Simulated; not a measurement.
Records of electronic-structure calculations.

```xyz
4
Lattice="4.545 0.000 0.000 -2.273 3.936 0.000 0.000 0.000 5.194" Properties=species:S:1:pos:R:3 pbc="T T T" subject="HfSi (model cell, started as wurtzite): phonons and vibrational spectra" method="DFT PBEsol, scalar-relativistic, plane waves, PAW" program="unnamed code" settings_of_one_run="cutoff 420 eV, 10×10×8 k-mesh, 2×2×2 q-mesh, Methfessel-Paxton occupations, smearing width 0.15 eV" cost="5 runs, 7.5 min in all on 4 threads of Arm Neoverse V1, shared host (the runs of this entry)" notes="The structure was built from a prototype and need not be the compound’s stable phase. The program’s warnings: phonon interpolation lacks quadrupole term. The relaxed cell left the space group of the starting entry, even within 0.1 Å, so it may not be the phase that the entry, or a measurement on it, describes. With no gap, or one that is small against the smearing, the frequencies hang on the k mesh and the smearing, most of all near Kohn anomalies. Spin-orbit coupling is left out, which can matter for the heavy elements here. The starting cell was built on a prototype and not taken from a measurement, so the phase need not exist. These are harmonic frequencies at zero temperature: anharmonic shifts, linewidths and thermal expansion are left out." space_group_after_relaxation_within_0p01_a="P6_3/mmc" volume_per_atom="23.2 Å³" electronic_character="no gap on this mesh" highest_optical_mode_at_the_zone_centre_no_lo_to_term="391 cm⁻¹" lowest_optical_zone_centre_mode="80.3 cm⁻¹" lowest_mode_on_the_q_mesh_acoustic_modes_at_gamma_apart="11.8 cm⁻¹" highest_frequency_on_the_path_or_at_a_solved_wavevector="391 cm⁻¹" zero_point_energy_per_atom="39.7 meV" heat_capacity_at_300_k="22.3 J/(mol atoms K)" vibrational_entropy_at_300_k="32.2 J/(mol atoms K)" debye_temperature_second_moment="461 K" imaginary_modes_on_the_2x2x2_q_mesh="none"
Hf    0.000    2.624   -0.325
Hf    2.273    1.312    2.272
Si    0.000    2.624    2.272
Si    2.273    1.312    4.870
```

[Logs are printed without paths, hosts, clocks, repeated set-up lines and the standing remarks that a program may print on its own settings, such as how far it seeks lower states.]

[Hosts, paths, dates, database ids (printed as entryN), source tags and the programs' standing remarks are cut or masked in the printed files.]
